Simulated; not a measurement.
# Ru/BeO/Pd: conductance against the thickness of the layer, part 3 of 6

Aim: the conductance of Ru/BeO/Pd junctions as the barrier thickens. The lower electrode is Ru hcp(0001), the upper one Pd fcc(111); the barrier is BeO wurtzite(0001) (whole bilayers). In the first transport cell, after relaxation, the nearest pair of electrode and barrier is Ru–O at 2.15 Å, along the normal, at the lower face and Pd–Be at 2.39 Å, along the normal, at the upper one. All share a net of side 2.72 Å, which strains the lower electrode by +0.0 %, the upper one by -2.4 % and the barrier by +0.4 %, against typed lattice constants near PBE's. The first steps treat the bulk electrodes alone.

PBE DFT, plane waves, PAW files (the session's first sound run).

So far. Step 4 (Relaxing the interfaces): The largest force component on a free atom ends at 0.028 eV/Å. The work functions of the outer faces are 4.95 and 5.26 eV.

### Step 5. The open system: T(E)

This step: PBE DFT, plane waves, PAW files; ballistic transmission by layer matching between semi-infinite leads.

System of this step: Ru/BeO/Pd. The cell holds 27 atoms: 11 Ru, 4 O, 4 Be and 8 Pd. Cell: a = 2.720 Å, b = 2.720 Å, c = 63.373 Å, α = 90.0°, β = 90.0°, γ = 120.0°. Regions: left electrode, 11 atoms (11 Ru); barrier, 8 atoms (4 O and 4 Be); right electrode, 8 atoms (8 Pd). Vacuum lies along c.

The relaxed core is set between ideal electrode layers (this cell holds 8 atomic planes between the electrodes; where that differs from the relaxed slab, whole periods were copied in or cut out without a new relaxation), which the solver continues as semi-infinite leads. A wide energy window on a coarse mesh (18×18) shows where the Fermi level lies against the barrier's bands; the projected density of states shows how far the metals' states reach in.

Input file input.yaml:

```yaml
crystal:
  lattice:
    - [2.72, 0.0, 0.0]
    - [-1.36, 2.3555890983, 0.0]
    - [0.0, 0.0, 63.3725968947]
  atoms:
    - { symbol: Ru, position: [0.33333333, 0.66666667, 0.1104578373] }
    - { symbol: Ru, position: [0.0, 0.0, 0.144366994] }
    - { symbol: Ru, position: [0.33333333, 0.66666667, 0.1782761506] }
    - { symbol: Ru, position: [0.0, 0.0, 0.2121853073] }
    - { symbol: Ru, position: [0.33333333, 0.66666667, 0.2460944639] }
    - { symbol: Ru, position: [0.0, 0.0, 0.2800036206] }
    - { symbol: Ru, position: [0.33333333, 0.66666667, 0.3139127772] }
    - { symbol: Ru, position: [0.0, 0.0, 0.3478219339] }
    - { symbol: Ru, position: [0.33333333, 0.66666667, 0.3817310905] }
    - { symbol: Ru, position: [0.0, 0.0, 0.4156402471] }
    - { symbol: Ru, position: [0.33333333, 0.66666667, 0.4480878332] }
    - { symbol: O, position: [0.33333333, 0.66666667, 0.4819398831] }
    - { symbol: Be, position: [0.66666667, 0.33333333, 0.4894467168] }
    - { symbol: O, position: [0.66666667, 0.33333333, 0.5162586748] }
    - { symbol: Be, position: [0.33333333, 0.66666667, 0.5243337441] }
    - { symbol: O, position: [0.33333333, 0.66666667, 0.5509806534] }
    - { symbol: Be, position: [0.66666667, 0.33333333, 0.5590528662] }
    - { symbol: O, position: [0.66666667, 0.33333333, 0.5857666765] }
    - { symbol: Be, position: [0.33333333, 0.66666667, 0.5938270923] }
    - { symbol: Pd, position: [0.33333333, 0.66666667, 0.6315194998] }
    - { symbol: Pd, position: [0.66666667, 0.33333333, 0.6688837479] }
    - { symbol: Pd, position: [0.0, 0.0, 0.7056601504] }
    - { symbol: Pd, position: [0.33333333, 0.66666667, 0.7424365528] }
    - { symbol: Pd, position: [0.66666667, 0.33333333, 0.7792129553] }
    - { symbol: Pd, position: [0.0, 0.0, 0.8159893577] }
    - { symbol: Pd, position: [0.33333333, 0.66666667, 0.8527657602] }
    - { symbol: Pd, position: [0.66666667, 0.33333333, 0.8895421627] }
kpoints:
  mp_grid: { grid: [12, 12, 1] }
scf:
  occupations: { method: fermi_dirac, width: 0.1 }
  max_iter: 150
hamiltonian:
  xc: pbe
output:
  transmission:
    kmesh: [18, 18]
    e_range: [-3, 3]
    de: 0.1
    leads: [[4, 6], [23, 24]]
  dos: { projected: true, e_range: [-6, 5], de: 0.05 }
  write_potential: true
  write_density: true
  volumetric_format: npy
  elf: true
```

The run is started by

```sh
> dft run input.yaml --threads 4 --pin off --max-ram 12288MiB --backend cpu --events-out ev --progress --plain --runs-dir out
```

Numbers of over 12 decimals in the logs are rounded to 6 here.

The program printed:

```text
[...]
Crystal: 27 atoms, lattice volume = 406.041 Å³
Basis set: ecut = 420 eV, 8017 PW (Γ)
Bands: 212, of which v1, the nominal top of the filled ones, is band 176 counted from 1 (175 counted from 0)
Symmetry: 6 space group operations
[...]
k-points: 19 of 144 (time reversal used)
[...]
SCF iter   1: F=—  HF=-123099.148519 eV  |F-HF|=—  |Δ(HF+E_count)|=         —  Δρ=3.97e-2  dr2=9.17e2  ethr=1.77e-3  ⟨swp⟩=7.0  Hψ=16241  notcnv=0  defer=99
[...]
SCF iter  12: F=-123098.317767 eV  HF=-123098.317767 eV  |F-HF|=4.30e-8  |Δ(HF+E_count)|=   2.21e-9  Δρ=1.46e-6  dr2=4.60e-8  ethr=2.84e-11  ⟨swp⟩=2.6  Hψ=7525  notcnv=0
SCF 1 converged in 12 iterations: F = -123098.317767 eV  dr2 = 4.60e-8
[...]
transmission: 234 of 2331 steps passed
transmission: 467 of 2331 steps passed
[...]
transmission: 2331 of 2331 steps passed
WARN: The output density's exchange-correlation potential varies sharply where the density is thin. Do not read a vacuum level from v_tot or v_xc, or from such a field of the output density. On a cell that repeats whose density bears no net charge and no dipole along the vacuum's axis use v_es (v_loc + v_h of the components); under efield.dipole_correction with no amplitude use v_es + v_field, which holds any externa [...]
SCF converged after 12 iterations
Free energy (F): -123098.317767 eV
[...]
Internal energy: -123097.524575 eV  (E = F + TS)
E sigma→0 (E₀):  -123097.921171 eV
Entropy (-TS):   -0.793192 eV (-29.377 meV/atom)
Fermi energy:    14.595668 eV
[...]
--- Band table (eV; the first three rows and the last of 19) ---
  k-point 0: bands = [... 172 lower, 13.6366, 13.6911, 13.6911, 13.9063, 13.9063, 13.9241, 13.9334, 13.9334, ... 32 higher]
  k-point 1: bands = [... 172 lower, 13.4991, 13.5303, 13.5910, 13.6895, 13.7917, 13.8202, 13.8689, 13.9063, ... 32 higher]
  k-point 2: bands = [... 172 lower, 13.3739, 13.3975, 13.4790, 13.5302, 13.5782, 13.6694, 13.7760, 13.8012, ... 32 higher]
  k-point 18: bands = [... 172 lower, 14.3698, 14.8594, 15.1937, 15.4188, 15.5800, 15.5928, 15.6332, 15.6508, ... 32 higher]
--- Transmission ---
  basis      : 55 plane waves across, 63 finite elements along
  points     : 37, standing for a mesh of 18 x 18
  energies   : 61 from -3.000000 to 3.000000 eV about the Fermi level, 0.100000 eV apart; the leads are filled to 0.000000 eV, and channels, transmission and decay are at 0.000000 eV
  crystal 0  : Ru2, at the sites [4, 6], period 4.2978 Å, over 21.49 Å; its Hamiltonian steps by up to 51.5 meV: too much for a lead, lay more layers or, if its atoms are ordered, name the step of that order
    offset         : up to 0.0000 Å between an atom of the period and one for which it stands
    channels       : 1.413580e0 a spin
    conductance    : none, the energies end too early or step too widely for 300 K: set another output.transmission.e_range or a lower de, or, where they end at an eighth of basis.ecutwfc, a higher one
    slowest decay  : 0.0920 /Å at (0.2778, 0.1667)
  crystal 1  : Pd1, at the sites [23, 24], period 2.3306 Å, over 16.31 Å; its Hamiltonian steps by up to 4.5 meV
[...]
channels       : 1.012346e0 a spin
[...]
slowest decay  : 0.0231 /Å at (0.2222, 0.1667)
  junction   : crystal 0 to crystal 1, 17.37 to 47.52 Å
    transmission   : 5.926118e-5 a spin
[...]
```

It took 2.3 min on 4 threads of Arm Neoverse V2, shared host; peak memory 3 GiB; 8.4 min of CPU time.

This step gave:

| Property | Result |
| --- | --- |
| free energy | -123098.3178 eV |
| Fermi energy | 14.60 eV |
| level to which the leads are filled | 0 eV from the Fermi level |
| transmission at the Fermi level (a spin, zone mean) | 5.93e-5 |
| channels of the lower lead | 1.414 |
| channels of the upper lead | 1.012 |
| potential step in the lower lead | 51.5 meV |
| potential step in the upper lead | 4.5 meV |

One spin. The transmission, zone mean by energy, zero at the Fermi level:

| energy (eV) | transmission, zone mean |
| --- | --- |
| -3.00 | 0.00185 |
| -2.80 | 0.00323 |
| -2.70 | 0.00426 |
| -2.60 | 0.00330 |
| -2.40 | 0.00204 |
| -2.30 | 0.00213 |
| -2.20 | 0.00171 |
| -2.00 | 0.00187 |
| -1.80 | 0.00125 |
| -1.60 | 0.00131 |
| -1.40 | 0.00286 |
| -1.30 | 0.00114 |
| -1.10 | 3.5e-4 |
| -0.90 | 3.6e-4 |
| -0.70 | 1.3e-4 |
| -0.50 | 1.5e-4 |
| -0.30 | 9.7e-5 |
| -0.10 | 7.4e-5 |
| 0.00 | 5.9e-5 |
| 0.10 | 4.6e-5 |
| 0.30 | 4.1e-5 |
| 0.50 | 4.3e-5 |
| 0.70 | 8.1e-5 |
| 0.90 | 7.5e-5 |
| 1.10 | 9.6e-5 |
| 1.30 | 1.2e-4 |
| 1.60 | 1.5e-4 |
| 1.80 | 2.2e-4 |
| 2.00 | 5.7e-5 |
| 2.20 | 8.0e-5 |
| 2.40 | 6.2e-5 |
| 2.60 | 6.5e-5 |
| 2.80 | 9.3e-5 |
| 3.00 | 2.2e-4 |

One spin. Open channels, zone mean against energy, zero at the Fermi level:

| energy (eV) | lower lead | upper lead |
| --- | --- | --- |
| -3.00 | 1.16 | 1.37 |
| -2.80 | 1.78 | 1.51 |
| -2.60 | 1.78 | 1.94 |
| -2.40 | 1.59 | 1.75 |
| -2.20 | 1.73 | 1.81 |
| -2.00 | 1.44 | 1.86 |
| -1.80 | 1.62 | 1.85 |
| -1.60 | 1.78 | 1.99 |
| -1.30 | 1.63 | 1.86 |
| -1.10 | 1.51 | 1.91 |
| -0.90 | 1.47 | 1.74 |
| -0.70 | 1.60 | 1.83 |
| -0.50 | 1.58 | 1.76 |
| -0.30 | 1.34 | 1.85 |
| -0.10 | 1.43 | 1.38 |
| 0.00 | 1.41 | 1.01 |
| 0.10 | 1.41 | 0.883 |
| 0.30 | 1.38 | 0.485 |
| 0.50 | 1.36 | 0.522 |
| 0.70 | 1.49 | 0.537 |
| 0.90 | 1.75 | 0.574 |
| 1.10 | 1.83 | 0.574 |
| 1.30 | 1.92 | 0.620 |
| 1.60 | 1.57 | 0.694 |
| 1.80 | 1.05 | 0.694 |
| 2.00 | 0.574 | 0.694 |
| 2.20 | 0.648 | 0.713 |
| 2.40 | 0.648 | 0.731 |
| 2.60 | 0.667 | 0.787 |
| 2.80 | 0.759 | 0.787 |
| 3.00 | 0.759 | 0.787 |

Transmission over k1 and k2. At 0.0000 eV from the Fermi level; zeros and values more than six decades under the largest are shown at that floor.

log10 of the mean of each cell; the least values stand at a floor. Values, 12 rows by 16 columns:
```
-4.4 -4.4 -4.4 -5.7 -8.2 -8.2 -5.7 -4.5 -4.4 -4.3 -5.2 -5.9 -6.4 -6.5 -6.0 -5.4
-5.1 -4.7 -4.8 -5.5 -5.5 -5.8 -5.9 -5.2 -4.7 -4.8 -5.2 -5.7 -6.7 -8.2 -7.1 -6.1
-5.9 -8.2 -5.7 -4.6 -4.4 -4.7 -4.7 -4.6 -4.4 -4.9 -6.4 -6.4 -6.1 -6.4 -6.9 -6.4
-5.6 -8.2 -6.1 -4.8 -4.8 -5.0 -4.6 -4.6 -4.8 -4.9 -4.9 -6.0 -6.6 -5.7 -5.8 -5.9
-4.6 -4.8 -5.7 -4.8 -4.8 -4.6 -4.2 -3.4 -3.4 -4.4 -4.8 -4.8 -5.1 -5.5 -4.7 -4.6
-4.3 -4.4 -4.5 -4.6 -4.6 -4.7 -4.2 -3.0 -2.4 -3.2 -4.3 -4.8 -4.5 -4.8 -4.3 -4.4
-4.4 -4.4 -4.6 -5.4 -4.8 -4.8 -4.7 -4.3 -3.1 -3.2 -4.2 -4.7 -4.7 -4.8 -5.6 -4.5
-5.2 -5.5 -5.3 -5.7 -6.5 -5.1 -4.8 -4.8 -4.4 -4.3 -4.4 -4.8 -4.8 -5.0 -6.3 -5.9
-5.9 -6.4 -6.6 -6.2 -6.1 -6.8 -6.1 -4.6 -4.6 -4.9 -5.0 -4.9 -4.5 -4.8 -6.1 -8.2
-5.6 -6.4 -8.2 -7.2 -6.3 -5.7 -5.6 -5.4 -4.7 -4.8 -5.0 -4.9 -4.7 -5.0 -5.7 -5.6
-4.6 -5.6 -6.2 -6.8 -6.5 -5.9 -5.0 -4.3 -4.3 -4.8 -6.0 -8.2 -8.2 -5.7 -4.3 -4.3
-4.3 -4.5 -5.1 -5.7 -5.9 -5.6 -5.0 -4.3 -4.4 -4.3 -5.1 -5.7 -6.0 -5.5 -4.7 -4.3
```
Columns: k1 (b1) from -0.5 to 0.444; rows upwards: k2 (b2) from -0.5 to 0.444.

Open channels of the lower lead over k1 and k2. At 0.0000 eV from the Fermi level.

Values, 12 rows by 16 columns, each cell a mean:
```
2.41 3.00 2.33 0.56 0.00 0.00 0.52 2.15 3.00 2.56 1.00 1.00 1.00 1.00 1.00 1.00
1.07 1.67 1.44 0.85 0.67 0.67 0.67 0.96 1.67 1.52 1.00 1.00 1.00 1.00 1.00 1.00
0.89 0.00 0.33 1.44 2.00 2.00 2.00 2.00 1.93 1.11 0.22 0.30 0.85 1.00 1.00 1.00
0.89 0.00 0.33 1.44 2.00 2.00 2.00 2.00 2.00 1.93 1.33 0.37 0.19 0.78 1.00 1.00
1.67 1.37 0.56 1.44 2.00 2.00 2.00 2.30 2.30 2.00 2.00 1.70 0.78 0.78 1.52 1.67
3.00 2.85 1.89 1.44 2.00 2.00 2.00 2.89 2.96 2.52 2.00 2.00 1.81 1.22 2.56 3.00
2.33 2.33 1.89 0.85 1.22 1.89 2.00 2.00 2.67 2.52 2.00 2.00 2.00 1.33 0.74 2.15
1.00 1.00 1.00 0.56 0.19 1.00 1.85 2.00 2.00 2.00 2.00 2.00 2.00 1.33 0.22 0.30
1.00 1.00 1.00 1.00 0.63 0.11 0.52 1.56 2.00 2.00 2.00 2.00 2.00 1.33 0.22 0.00
1.00 1.00 1.00 1.00 1.00 0.78 0.67 0.96 1.33 1.33 1.33 1.33 1.33 1.11 0.74 0.67
1.59 1.00 1.00 1.00 1.00 1.00 1.00 2.78 2.85 1.37 0.22 0.00 0.00 0.67 2.56 3.00
2.93 2.04 1.00 1.00 1.00 1.00 1.00 2.78 3.00 2.56 0.89 0.67 0.67 0.89 1.52 2.85
```
Columns: k1 (b1) from -0.5 to 0.444; rows upwards: k2 (b2) from -0.5 to 0.444.

Open channels of the upper lead over k1 and k2. At 0.0000 eV from the Fermi level.

Ten even steps from '0' (0.00) to '9' (2.00):
```
995555555995555555
559550055955590095
555555555555550005
555555555555555005
550555555555055595
550555555555505555
555555555555555555
955555555555555559
599555555555555599
995555555555555555
555555555555555555
555550555555555505
559555055555555505
550055555555555555
550005555555555555
559009555955005595
955555559955555559
595555559595555559
```
Columns: k1 (b1) from -0.5 to 0.444; rows upwards: k2 (b2) from -0.5 to 0.444.

Projected DOS an atom over height of the atomic layer and energy from the Fermi level. Layers: Ru Ru Ru Ru Ru Ru Ru Ru Ru Ru Ru O Be O Be O Be O Be Pd Pd Pd Pd Pd Pd Pd Pd; projections on atoms miss part of the total, and the computed bands can run out at the top of the range; a column is the mean of 2 neighbouring layers, the last of those left over.

Ten even steps from '_' (0.00 states/eV) to '@' (2.43 states/eV), each cell a mean:
```
____________________________
____________________________
____________________________
____________________________
..__________________________
..........__________________
::--------::________________
**########--________________
++======++::________________
++--------::________::::::::
==------::::______::@@%%%%@@
==--------::______--##****@@
++==++====::______++%%####@@
%%********==______==******@@
**********==______++%%%%%%@@
**##****##--______==%%%%%%##
--------==::..____--######**
++++++++++==::..__--******++
==++++++======--::--%%##%%**
++========++::--::..**##**..
==********==::::--____..____
::++====++--::::--__________
```
Columns: height of the atomic layer (Å) from 8.07 to 56.4 (not evenly spaced); rows upwards: energy from the Fermi level (eV) from -6 to 5.05.

Valence density in the ca plane at fractional y = 0.667, with atoms of Ru and O and Be and Pd within 0.2 Å of it. It is the smooth field of the valence electrons, not physical close to the nuclei.

Ten steps, logarithmic in the rise over the least value, from '0' (0 e/Å³) to '9' (13 e/Å³), each cell a mean:
```
11013332000111012332000122211135542134653111
11013432000111012332000122211135542124553111
32012331012332012332001245531124432123432123
53101221135653101221112478852112221012221136
74100100247875200100112699973111110001111248
74100100247875200000113699973111110001111248
63101111135764101111012478852112211012221136
32012321013432002221001245531123431123432124
```
Columns run along c (16.0 Å, from fractional 0.49 to 0.74 of the cell), rows up along a (2.7 Å). Atoms in or near the plane, at fractional coordinates: Be at (0.52, 0.33), O at (0.55, 0.33), Be at (0.59, 0.33), Pd at (0.63, 0.33).

ELF in the ca plane at fractional y = 0.667, with atoms of Ru and O and Be and Pd within 0.2 Å of it. It is the smooth field of the valence electrons, not physical close to the nuclei.

Ten even steps from '0' (0.01) to '9' (0.83), each cell a mean:
```
35532333333235532323321012211478841013211478
35532333333235432323321012211478841012211478
23323334433323323334421368741257731368741257
32233367753332233477741699971134313799972124
33333375573333342574752885882000006985883000
33333375573333332574752885882000006985883000
32233367763332333477741699971023203899972023
33333334433333333345421378841257731478841257
```
Columns run along c (16.0 Å, from fractional 0.34 to 0.59 of the cell), rows up along a (2.7 Å). Atoms in or near the plane, at fractional coordinates: Ru at (0.38, 0.33), Ru at (0.45, 0.33), O at (0.48, 0.33), Be at (0.52, 0.33), O at (0.55, 0.33).

Electrostatic potential energy in the ca plane at fractional y = 0.667, with atoms of Ru and O and Be and Pd within 0.2 Å of it. With pseudopotentials it is smooth inside the atoms' cores, unlike the true potential.

Ten even steps from '0' (-35 eV) to '9' (17 eV), each cell a mean:
```
88999999999988899999999999999985479986468999
88999899999988899899999999999975479986468999
88999988999888999888999975689987689998679998
58999755786458999755799720159999899999899984
17998511572017998510488400028999999999999961
17998511572017998510488400028999999999999961
58999744786358999744689620158999999999899983
89999888999888999888899865689987789998779997
```
Columns run along c (16.0 Å, from fractional 0.49 to 0.74 of the cell; values clipped at the 3rd and 97th percentile), rows up along a (2.7 Å). Atoms in or near the plane, at fractional coordinates: Be at (0.52, 0.33), O at (0.55, 0.33), Be at (0.59, 0.33), Pd at (0.63, 0.33).

At the Fermi level the transmission is 5.9e-5, as a zone mean for one spin on this coarse mesh. At the Fermi level the layers of this cell's barrier hold from 1.5e-4 to 0.041 states an eV and atom. In the worse lead the potential repeats within 52 meV, which the program flags as too much for a lead, so G carries that doubt.

(Part 3 of 6 ends here.)

[Logs are printed without paths, hosts, clocks, repeated set-up lines and the standing remarks that a program may print on its own settings, such as how far it seeks lower states.]

[Hosts, paths, dates, database ids (printed as entryN), source tags and the programs' standing remarks are cut or masked in the printed files.]
